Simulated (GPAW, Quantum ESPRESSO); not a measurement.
## Pd (Palladium, Fm-3m): the Pd L₃ absorption edge

Aim: the near-edge shape at the Pd L₃ edge of Pd (Palladium, Fm-3m), and what the core hole does to it.

Program: Quantum ESPRESSO 7.5. Level of theory: X-ray absorption near-edge structure, plane-wave PAW PBE, one-electron final states by a Lanczos continued fraction. Results are calculated unless marked as measured.

## 1. The structure

The structure is cubic, space group Fm-3m (No. 225). The conventional cell has a = 3.893 Å, b = 3.893 Å, c = 3.893 Å, α = 90.00°, β = 90.00°, γ = 90.00°. Pd has 12 Pd at 2.75 Å nearest.

## 2. The field without a hole

A plain self-consistent run shows whether there is a gap, which decides the set-up of the core-hole run.

The input, scf.in:

```
&control
   calculation='scf', prefix='x', pseudo_dir='../pp', outdir='tmp', tprnfor=.true.
/
&system
   ibrav=0, nat=1, ntyp=1, nbnd=9
   ecutwfc=40, ecutrho=560
   occupations='smearing', smearing='mv', degauss=0.015
/
&electrons
   conv_thr=1.0e-08, electron_maxstep=120
   mixing_beta=0.5
/
ATOMIC_SPECIES
Pd3 1.0 Pd.pbe-n-kjpaw.UPF
CELL_PARAMETERS angstrom
  0.00000000 1.94650000 1.94650000
  1.94650000 0.00000000 1.94650000
  1.94650000 1.94650000 0.00000000
ATOMIC_POSITIONS crystal
Pd3  0.00000000 0.00000000 0.00000000
K_POINTS automatic
12 12 12 0 0 0
```

The input, Pd.pbe-n-kjpaw.ld1.in:

```
&input
   title='Pd', zed=46., rel=1, iswitch=3, dft='PBE',
   config='[Kr] 5s1 5p0 4d9'
/
&inputp
   file_pseudopw='Pd.pbe-n-kjpaw.UPF', author='',
   lpaw=.true.,
   pseudotype=3,
   lloc=-1,
   rcloc=2.2,
   which_augfun='PSQ',
   rmatch_augfun_nc=.true.,
   nlcc=.true.,
   new_core_ps=.true.,
   rcore=1.8,
   tm=.true.,
   lgipaw_reconstruction=.true., use_paw_as_gipaw=.true.
/
6
5S 1 0 1.00  0.00  2.00  2.40  0.0
5S 1 0 0.00  4.00  2.00  2.40  0.0
5P 2 1 0.00  0.00  2.00  2.60  0.0
5P 2 1 0.00  3.50  2.00  2.60  0.0
4D 3 2 9.00  0.00  0.90  1.90  0.0
4D 3 2 0.00  0.05  0.90  1.90  0.0
```

Run with:

```
OMP_NUM_THREADS=1 mpirun --oversubscribe --bind-to none -np 4 pw.x -nk 4 -in scf.in > scf.out
```

What it wrote:

```text
     [... banner and references ...]
using ibrav=0 with symmetry is DISCOURAGED, use correct ibrav instead

     G-vector sticks info
     --------------------

     Using Slab Decomposition

     bravais-lattice index     =            0
     lattice parameter (alat)  =       5.2020  a.u.
     unit-cell volume          =      99.5382 (a.u.)^3
     number of atoms/cell      =            1
     number of atomic types    =            1
     number of electrons       =        10.00
     number of Kohn-Sham states=            9
     kinetic-energy cutoff     =      40.0000  Ry
     charge density cutoff     =     560.0000  Ry
     scf convergence threshold =      1.0E-08
     mixing beta               =       0.5000
     number of iterations used =            8  plain     mixing
     Exchange-correlation= SLA  PW   PBX  PBC
                           (   1   4   3   4   0   0   0)

     celldm(1)=   5.201975  celldm(2)=   0.000000  celldm(3)=   0.000000
     celldm(4)=   0.000000  celldm(5)=   0.000000  celldm(6)=   0.000000

     crystal axes: (cart. coord. in units of alat)
               a(1) = (   0.000000   0.707107   0.707107 )
               a(2) = (   0.707107   0.000000   0.707107 )
               a(3) = (   0.707107   0.707107   0.000000 )

     reciprocal axes: (cart. coord. in units 2 pi/alat)
               b(1) = ( -0.707107  0.707107  0.707107 )
               b(2) = (  0.707107 -0.707107  0.707107 )
               b(3) = (  0.707107  0.707107 -0.707107 )

     PseudoPot. #1 for Pd:     Pseudo is Projector augmented-wave + core cor, Zval = 10.0

     atomic species   valence    mass     pseudopotential
     Pd3              10.00     1.00000     Pd( 1.00)

     48 Sym. Ops., with inversion, found

   Cartesian axes

     site n.     atom                  positions (alat units)
         1        Pd3    tau(   1) = (   0.0000000   0.0000000   0.0000000  )

     number of k points=    72  Marzari-Vanderbilt smearing, width (Ry)=  0.0150
                       cart. coord. in units 2pi/alat
        k(    1) = (   0.0000000   0.0000000   0.0000000), wk =   0.0011574
        k(    2) = (   0.0589256   0.0589256  -0.0589256), wk =   0.0092593
        k(    3) = (   0.1178511   0.1178511  -0.1178511), wk =   0.0092593
        k(    4) = (   0.1767767   0.1767767  -0.1767767), wk =   0.0092593
        k(    5) = (   0.2357023   0.2357023  -0.2357023), wk =   0.0092593
[...]
k(   70) = (   0.0000000  -0.3535534   0.5892557), wk =   0.0277778
        k(   71) = (  -0.7071068   0.2357023   0.0000000), wk =   0.0138889
        k(   72) = (  -0.7071068   0.3535534   0.0000000), wk =   0.0069444

     Dense  grid:    22219 G-vectors     FFT dimensions: (  40,  40,  40)

     Smooth grid:     3479 G-vectors     FFT dimensions: (  24,  24,  24)

     Initial potential from superposition of free atoms

     starting charge       9.9994, renormalised to      10.0000
     Starting wfcs are    9 randomized atomic wfcs
     Checking if some PAW data can be deallocated...

     per-process dynamical memory:    20.2 Mb

     Self-consistent Calculation

     iteration #  1     ecut=    40.00 Ry     beta= 0.50
     Davidson diagonalization with overlap
     ethr =  1.00E-02,  avg # of iterations =  4.7

     Threshold (ethr) on eigenvalues was too large:
     Diagonalizing with lowered threshold

     Davidson diagonalization with overlap
     ethr =  5.77E-04,  avg # of iterations =  1.2

     total energy              =    -331.05312333 Ry
     estimated scf accuracy    <       0.06047209 Ry

     iteration #  2     ecut=    40.00 Ry     beta= 0.50
     Davidson diagonalization with overlap
     ethr =  6.05E-04,  avg # of iterations =  2.1

     total energy              =    -331.06913171 Ry
     estimated scf accuracy    <       0.00650220 Ry

     iteration #  3     ecut=    40.00 Ry     beta= 0.50
[...]
estimated scf accuracy    <       0.00000083 Ry

     iteration #  5     ecut=    40.00 Ry     beta= 0.50
     Davidson diagonalization with overlap
     ethr =  8.26E-09,  avg # of iterations =  2.2

     total energy              =    -331.07048825 Ry
     estimated scf accuracy    <       0.00000008 Ry

     iteration #  6     ecut=    40.00 Ry     beta= 0.50
     Davidson diagonalization with overlap
     ethr =  8.27E-10,  avg # of iterations =  1.3

     End of self-consistent calculation

          k = 0.0000 0.0000 0.0000 (   411 PWs)   bands (ev):

     7.2180  11.5192  11.5192  11.5192  13.1302  13.1302  32.5756  37.2499
    37.2499

          k = 0.0589 0.0589-0.0589 (   423 PWs)   bands (ev):

     7.4677  11.4339  11.6043  11.6043  13.0919  13.0919  32.7669  35.5293
    37.4682

          k = 0.1179 0.1179-0.1179 (   426 PWs)   bands (ev):

     8.1440  11.2878  11.7771  11.7771  13.0686  13.0686  32.0233  33.7518
    37.9861

          k = 0.1768 0.1768-0.1768 (   429 PWs)   bands (ev):

     8.9009  11.4942  11.8130  11.8130  13.2850  13.2850  29.0406  33.4366
    38.2774

          k = 0.2357 0.2357-0.2357 (   425 PWs)   bands (ev):

     9.1658  11.6760  11.6760  12.6398  13.7377  13.7377  25.8726  32.6679
    37.5567

          k = 0.2946 0.2946-0.2946 (   422 PWs)   bands (ev):

[...]
k =-0.3536-0.3536 0.3536 (   434 PWs)   bands (ev):

[...]
k =-0.2946-0.4125 0.4125 (   423 PWs)   bands (ev):

[...]
k =-0.2357-0.3536 0.3536 (   425 PWs)   bands (ev):

[...]
k =-0.1768-0.2946 0.2946 (   421 PWs)   bands (ev):

[...]
k =-0.1179-0.2357 0.2357 (   419 PWs)   bands (ev):

[...]
k = 0.0000-0.2357 0.2357 (   417 PWs)   bands (ev):

[...]
k = 0.3536 0.0000 0.0000 (   431 PWs)   bands (ev):

[...]
k = 0.0000-0.3536 0.3536 (   423 PWs)   bands (ev):

[...]
k = 0.0000-0.5893 0.5893 (   432 PWs)   bands (ev):

[...]
k =-0.7071 0.0000 0.0000 (   444 PWs)   bands (ev):

[...]
k = 0.2357 0.1179 0.0000 (   431 PWs)   bands (ev):

[...]
k = 0.3536 0.2357-0.1179 (   428 PWs)   bands (ev):

[...]
k = 0.3536 0.1179 0.0000 (   430 PWs)   bands (ev):

[...]
k = 0.4125 0.1768-0.0589 (   425 PWs)   bands (ev):

[...]
k = 0.0000-0.2357 0.3536 (   420 PWs)   bands (ev):

[...]
k = 0.4714 0.1179-0.0000 (   428 PWs)   bands (ev):

[...]
k =-0.7071 0.1179-0.0000 (   428 PWs)   bands (ev):

[...]
k =-0.1179-0.3536 0.5893 (   420 PWs)   bands (ev):

[...]
k =-0.1179-0.4714 0.7071 (   427 PWs)   bands (ev):

[...]
k =-0.0589-0.4125 0.6482 (   423 PWs)   bands (ev):

[...]
k = 0.0000-0.3536 0.5893 (   422 PWs)   bands (ev):

    10.2093  10.8844  10.9942  13.0360  14.3292  21.0274  23.8916  25.5018
    28.2380

          k =-0.7071 0.2357 0.0000 (   430 PWs)   bands (ev):

     9.6945  10.0287  12.2469  13.4350  14.6457  21.0281  24.9634  25.4620
    26.3192

          k =-0.7071 0.3536 0.0000 (   412 PWs)   bands (ev):

    10.0334  10.9778  10.9778  13.0455  14.6465  23.3069  23.3069  24.8996
    25.9852

     the Fermi energy is    14.3437 ev

!    total energy              =    -331.07048827 Ry
     total all-electron energy =    -10092.054452 Ry
     estimated scf accuracy    <          2.0E-09 Ry
     smearing contrib. (-TS)   =       0.00017878 Ry
     internal energy E=F+TS    =    -331.07066706 Ry

     The total energy is F=E-TS. E is the sum of the following terms:
     one-electron contribution =      11.16323525 Ry
     hartree contribution      =       7.68581774 Ry
     xc contribution           =     -21.65289788 Ry
     ewald contribution        =     -62.32223285 Ry
     one-center paw contrib.   =    -265.94458931 Ry

     convergence has been achieved in   6 iterations

     Forces acting on atoms (cartesian axes, Ry/au):

     atom    1 type  1   force =     0.00000000    0.00000000    0.00000000

     Total force =     0.000000     Total SCF correction =     0.000000

     XML data file, charge density, pseudopotentials, collected wavefunctions

=------------------------------------------------------------------------------=
   JOB DONE.
=------------------------------------------------------------------------------=
```

The job ended after 2.9 s (4 MPI ranks of Arm Neoverse V1, shared host; peak memory 0.07 GiB; 11 s of CPU time).

Absorbing atoms carry a label of their own (element plus a letter or digit), as the spectrum program needs them as separate species.

The mesh shows no gap, so the system is treated as a metal and the core electron is put at the Fermi level (neutral cell).

## 3. Spectrum without a core hole, Pd atom 1

This cheap baseline ignores the attraction of the hole: it shows the absorber's empty states as they are in the ground state.

The absorber has 12 Pd at 2.75 Å (cuboctahedral, site symmetry m-3m).

The input, xspectra.in:

```
&input_xspectra
   calculation='xanes_dipole', edge='L3'
   prefix='x', outdir='tmp', xiabs=1, xe0=14.3437
   xonly_plot=.false., x_save_file='xanes.sav'
   xniter=3000, xcheck_conv=20, xerror=0.005
   xcoordcrys=.false., xepsilon(1)=1, xepsilon(2)=0, xepsilon(3)=0
/
&plot
   xnepoint=501, xemin=-10, xemax=70, terminator=.true., cut_occ_states=.true.
   xgamma=0.4
/
&pseudos
   filecore='../Pd.wfc'
/
&cut_occ
   cut_desmooth=0.1, cut_stepl=0.05, cut_stepu=0.05, cut_ierror=1e-5
/
10 10 10 0 0 0
```

Run with:

```
OMP_NUM_THREADS=1 mpirun --oversubscribe --bind-to none -np 4 xspectra.x -nk 4 -in xspectra.in > xspectra.out
```

What it wrote:

```text
     [... banner and references ...]
Reading input_file

     calculation: xanes_dipole

     xepsilon  [cartesian coordinates]:   1.000000   0.000000   0.000000

     xonly_plot: FALSE
        => complete calculation: Lanczos + spectrum plot

     filecore (core-wavefunction file): ../Pd.wfc

     main plot parameters:
        cut_occ_states: TRUE
        gamma_mode:  constant
        -> using xgamma [eV]:  0.40
        xemin [eV]: -10.00
        xemax [eV]:  70.00
        xnepoint:  501
        xe0 [eV]:  14.343700 (energy zero read in input file)

[...]
Results of STEP 1 successfully written in x_save_file
     x_save_file name:
     ->  xanes.sav
     x_save_file version:  2

     ... End STEP 1 ...

     ... Begin STEP 2 ...

     The spectrum is calculated using the following parameters:
        xe0 [eV]:   14.3437
        the occupied states are elimintate from the spectrum
        xemin [eV]: -10.00
        xemax [eV]:  70.00
        xnepoint:  501
        constant broadening parameter [eV]:    0.400
        Core level energy [eV]:  -3173.
         (from electron binding energy of neutral atoms in X-ray data booklet)

     Cross-section successfully written in xanes.dat

     ... End STEP 2 ...

                                END JOB XSpectra
```

Run time: 38 s. Hardware: 4 MPI ranks; peak memory 0.15 GiB; 2.5 min of CPU time.

The core hole lives too briefly for so narrow a line (tabulated full width 2.2 eV). The run keeps xgamma small, and the tables are broadened afterwards: Lorentzian half width 1.12 eV up to 4 eV, rising linearly to 1.75 eV at 25 eV (not a setting of the program: the run's 0.4 eV curve was folded afterwards with a further Lorentzian).

The Pd L₃ spectrum, Pd atom 1, no core hole (energy from the energy zero of the input (xe0, at the border of filled and empty states); intensity scaled to a mean of 1 over the first 20 eV; folded afterwards to Lorentzian half width 1.12 eV up to 4 eV, rising linearly to 1.75 eV at 25 eV; the points at xe0, where the cut of filled states can leave a spike, are interpolated):

| E (eV) | intensity |
| --- | --- |
| -2.0 | 0.43 |
| -1.0 | 0.88 |
| 0.0 | 1.72 |
| 1.0 | 1.63 |
| 2.0 | 1.27 |
| 3.0 | 1.11 |
| 4.0 | 0.95 |
| 5.0 | 0.88 |
| 6.0 | 0.79 |
| 7.0 | 0.83 |
| 8.0 | 0.94 |
| 9.0 | 0.90 |
| 10.0 | 0.92 |
| 11.0 | 1.01 |
| 12.0 | 1.04 |
| 13.0 | 1.04 |
| 14.0 | 1.02 |
| 15.0 | 0.99 |
| 16.0 | 0.95 |
| 17.0 | 0.89 |
| 18.0 | 0.81 |
| 19.0 | 0.75 |
| 20.0 | 0.75 |
| 21.0 | 0.78 |
| 22.0 | 0.78 |
| 23.0 | 0.71 |
| 24.0 | 0.62 |
| 25.0 | 0.59 |
| 26.0 | 0.65 |
| 27.0 | 0.75 |
| 28.0 | 0.79 |
| 29.0 | 0.78 |
| 30.0 | 0.78 |
| 31.0 | 0.73 |
| 32.0 | 0.65 |

Main maxima below 30 eV (height): 0.4 eV (1.86), 8.1 eV (0.94), 11.8 eV (1.04), 21.5 eV (0.79) and 27.9 eV (0.79). At an L edge the dipole rule selects empty d (and weakly s) states on the absorber, and the strong line at the onset measures the empty part of its d band.

## 4. Supercell without a hole, the energy reference

The photon energy needs a difference of total energies, so the cell and mesh of the coming hole run are first run without a hole.

The input, scf.in:

```
&control
   calculation='scf', prefix='x', pseudo_dir='../pp', outdir='tmp', tprnfor=.true.
/
&system
   ibrav=0, nat=8, ntyp=1, nbnd=49
   ecutwfc=40, ecutrho=560
   occupations='smearing', smearing='mv', degauss=0.015
/
&electrons
   conv_thr=8.0e-08, electron_maxstep=120
   mixing_beta=0.5
/
ATOMIC_SPECIES
Pd 1.0 Pd.pbe-n-kjpaw.UPF
CELL_PARAMETERS angstrom
  0.00000000 3.89300000 3.89300000
  3.89300000 0.00000000 3.89300000
  3.89300000 3.89300000 0.00000000
ATOMIC_POSITIONS crystal
Pd   0.00000000 0.00000000 0.00000000
Pd   0.00000000 0.00000000 0.50000000
Pd   0.00000000 0.50000000 0.00000000
Pd   0.50000000 0.00000000 0.00000000
Pd   0.00000000 0.50000000 0.50000000
Pd   0.50000000 0.00000000 0.50000000
Pd   0.50000000 0.50000000 0.00000000
Pd   0.50000000 0.50000000 0.50000000
K_POINTS automatic
6 6 6 0 0 0
```

Run with:

```
OMP_NUM_THREADS=1 mpirun --oversubscribe --bind-to none -np 4 pw.x -nk 4 -in scf.in > scf.out
```

What it wrote:

```text
     [... banner and references ...]
[banner, memory and clock lines left out]
Found identity + (  0.0000 -0.0000 -0.5000) symmetry
     This is a supercell, fractional translations are disabled
     using ibrav=0 with symmetry is DISCOURAGED, use correct ibrav instead

     G-vector sticks info

     bravais-lattice index     =            0
     lattice parameter (alat)  =      10.4040  a.u.
     unit-cell volume          =     796.3057 (a.u.)^3
[...]
atom    1 type  1   force =     0.00000000    0.00000000    0.00000000
     atom    2 type  1   force =     0.00000000   -0.00000000   -0.00000000
     atom    3 type  1   force =     0.00000000   -0.00000000    0.00000000
[...]
atom    7 type  1   force =     0.00000000   -0.00000000   -0.00000000
     atom    8 type  1   force =    -0.00000000    0.00000000    0.00000000

     Total force =     0.000000     Total SCF correction =     0.000000

     XML data file, charge density, pseudopotentials, collected wavefunctions
[key lines of the parts left out:]
!    total energy              =   -2648.56390617 Ry
the Fermi energy is    14.3438 ev
convergence has been achieved in   9 iterations
```

Elapsed: 31 s, on 4 MPI ranks; peak memory 0.28 GiB.

Reference energy: -1098475.167 eV with the cores included.

## 5. The atom with a core hole

The frozen core must hold the hole, so the absorber gets a data set of its own.

The input, Pd.pbe-n-kjpaw-2pch.ld1.in:

```
&input
   title='Pd', zed=46., rel=1, iswitch=3, dft='PBE',
   config='1s2 2s2 2p5 3s2 3p6 3d10 4s2 4p6 5s1 5p0 4d10'
/
&inputp
   file_pseudopw='Pd.pbe-n-kjpaw-2pch.UPF', author='',
   lpaw=.true.,
   pseudotype=3,
   lloc=-1,
   rcloc=2.2,
   which_augfun='PSQ',
   rmatch_augfun_nc=.true.,
   nlcc=.true.,
   new_core_ps=.true.,
   rcore=1.8,
   tm=.true.,
   zval=11,
   lgipaw_reconstruction=.true., use_paw_as_gipaw=.true.
/
6
5S  1  0  1.00  0.00  1.80  2.40  0.0
5S  1  0  0.00  4.00  1.80  2.40  0.0
5P  2  1  0.00  0.00  1.80  2.60  0.0
5P  2  1  0.00  3.50  1.80  2.60  0.0
4D  3  2  10.00  0.00  0.81  1.90  0.0
4D  3  2  0.00  0.05  0.81  1.90  0.0
```

Run with:

```
ld1.x < Pd.pbe-n-kjpaw-2pch.ld1.in > Pd.pbe-n-kjpaw-2pch.ld1.out
```

What it wrote:

```text
     [... banner and references ...]
PAW data will be used for GIPAW calculation
     --------------------------- All-electron run ----------------------------

     Pd
     scalar relativistic calculation

     atomic number is 46.00
     dft =PBE   lsd =0 sic =0 latt =0  beta=0.20 tr2=1.0E-14
     Exchange-correlation= PBE
                           (   1   4   3   4   0   0   0)
     mesh =1235 r(mesh) =  99.12271 a.u. xmin = -7.00 dx = 0.01250
     1 Ry =  13.60569312 eV, c = 137.03599908

     n l     nl                  e(Ry)          e(Ha)          e(eV)
     1 0     1S 1( 2.00)     -1789.0076      -894.5038    -24340.6882
     2 0     2S 1( 2.00)      -266.6897      -133.3449     -3628.4986
     2 1     2P 1( 5.00)      -240.7806      -120.3903     -3275.9868
[...]
3 2     3D 1(10.00)       -26.5197       -13.2598      -360.8188
[...]
4 2     4D 1(10.00)        -0.5621        -0.2810        -7.6472

     final scf error:  7.3E-15 reached in  32 iterations

     Etot =   -9855.652181 Ry,   -4927.826091 Ha, -134092.979108 eV

     Ekin =   10226.427836 Ry,    5113.213918 Ha,  139137.638884 eV
     Encl =  -23777.769411 Ry,  -11888.884705 Ha, -323513.033751 eV
     Eh   =    3974.512423 Ry,    1987.256212 Ha,   54075.996346 eV
     Exc  =    -278.823030 Ry,    -139.411515 Ha,   -3793.580585 eV

     normalization and overlap integrals

     s(1S/1S) =  1.000000  <r> =   0.0318  <r2> =    0.0014  r(max) =   0.0207
     s(1S/2S) = -0.011096
     s(1S/3S) = -0.004611
     s(1S/4S) = -0.001985
[...]
s(2S/2S) =  1.000000  <r> =   0.1374  <r2> =    0.0223  r(max) =   0.1161
[...]
s(2P/2P) =  1.000000  <r> =   0.1195  <r2> =    0.0174  r(max) =   0.0927
[...]
Encl =  -23777.769411 Ry,  -11888.884705 Ha, -323513.033751 eV
     Eh   =    3974.512423 Ry,    1987.256212 Ha,   54075.996346 eV
     Exc  =    -278.823030 Ry,    -139.411515 Ha,   -3793.580585 eV

     normalization and overlap integrals

[...]
s(3S/5S) = -0.000191
[...]
s(3P/5P) = -0.000091
     s(3D/3D) =  1.000000  <r> =   0.3459  <r2> =    0.1424  r(max) =   0.2750
     s(3D/4D) = -0.000382
     s(4S/4S) =  1.000000  <r> =   0.9234  <r2> =    0.9668  r(max) =   0.8364
     s(4S/5S) = -0.000114
     s(4P/4P) =  1.000000  <r> =   1.0094  <r2> =    1.1694  r(max) =   0.8793
     s(4P/5P) = -0.000053
     s(5S/5S) =  1.000000  <r> =   3.2327  <r2> =   12.2209  r(max) =   2.5443
     s(5P/5P) =  1.000000  <r> =   5.4284  <r2> =   36.0442  r(max) =   3.9407
     s(4D/4D) =  1.000000  <r> =   1.4092  <r2> =    2.4738  r(max) =   1.0344

     ------------------------ End of All-electron run ------------------------

     ---------------------- Testing the pseudopotential ----------------------

     Pd
     scalar relativistic calculation

     atomic number is 46.00   valence charge is 11.00
     dft = SLA  PW   PBX  PBC   lsd =0 sic =0 latt =0  beta=0.20 tr2=1.0E-14
     mesh =1235 r(mesh) =  99.12271 xmin = -7.00 dx = 0.01250

     n l     nl             e AE (Ry)        e PS (Ry)    De AE-PS (Ry)
     1 0     5S   1( 1.00)       -0.31091       -0.31091        0.00000
     2 1     5P   1( 0.00)       -0.05386       -0.05386       -0.00000
     3 2     4D   1(10.00)       -0.56206       -0.56206        0.00000

     eps = 2.3E-17  iter =  4

     Etot =   -9855.652181 Ry,   -4927.826091 Ha, -134092.979108 eV
     Etotps =  -336.138529 Ry,    -168.069265 Ha,   -4573.397679 eV

     Ekin =     157.638491 Ry,      78.819246 Ha,    2144.780939 eV
     Encl =    -287.479080 Ry,    -143.739540 Ha,   -3911.352139 eV
     Ehrt =      72.525084 Ry,      36.262542 Ha,     986.754032 eV
     Ecxc =    -278.823025 Ry,    -139.411512 Ha,   -3793.580511 eV
     (Ecc =      -7.304811 Ry,      -3.652405 Ha,     -99.387014 eV)

     ---------------------- End of pseudopotential test ----------------------
```

Run time: 0.86 s. Hardware: 1 MPI rank; peak memory 0.13 GiB.

(Continued in part 2 of 2.)

[Banner, clock and machine lines of the logs are left out without a mark of their own.]

[Logs are printed without paths, hosts, clocks, repeated set-up lines and the standing remarks that a program may print on its own settings, such as how far it seeks lower states.]

[Hosts, paths, dates, database ids (printed as entryN), source tags and the programs' standing remarks are cut or masked in the printed files.]

[Lists of maxima count a maximum above −3 eV only where it reaches 4 % of the highest in the window and stands out from its surroundings by 2 % of it (1.5 % where it reaches 55 %); shoulders and weaker maxima are passed over, and of the rest the first, up to two pre-edge ones and the few strongest are named.]
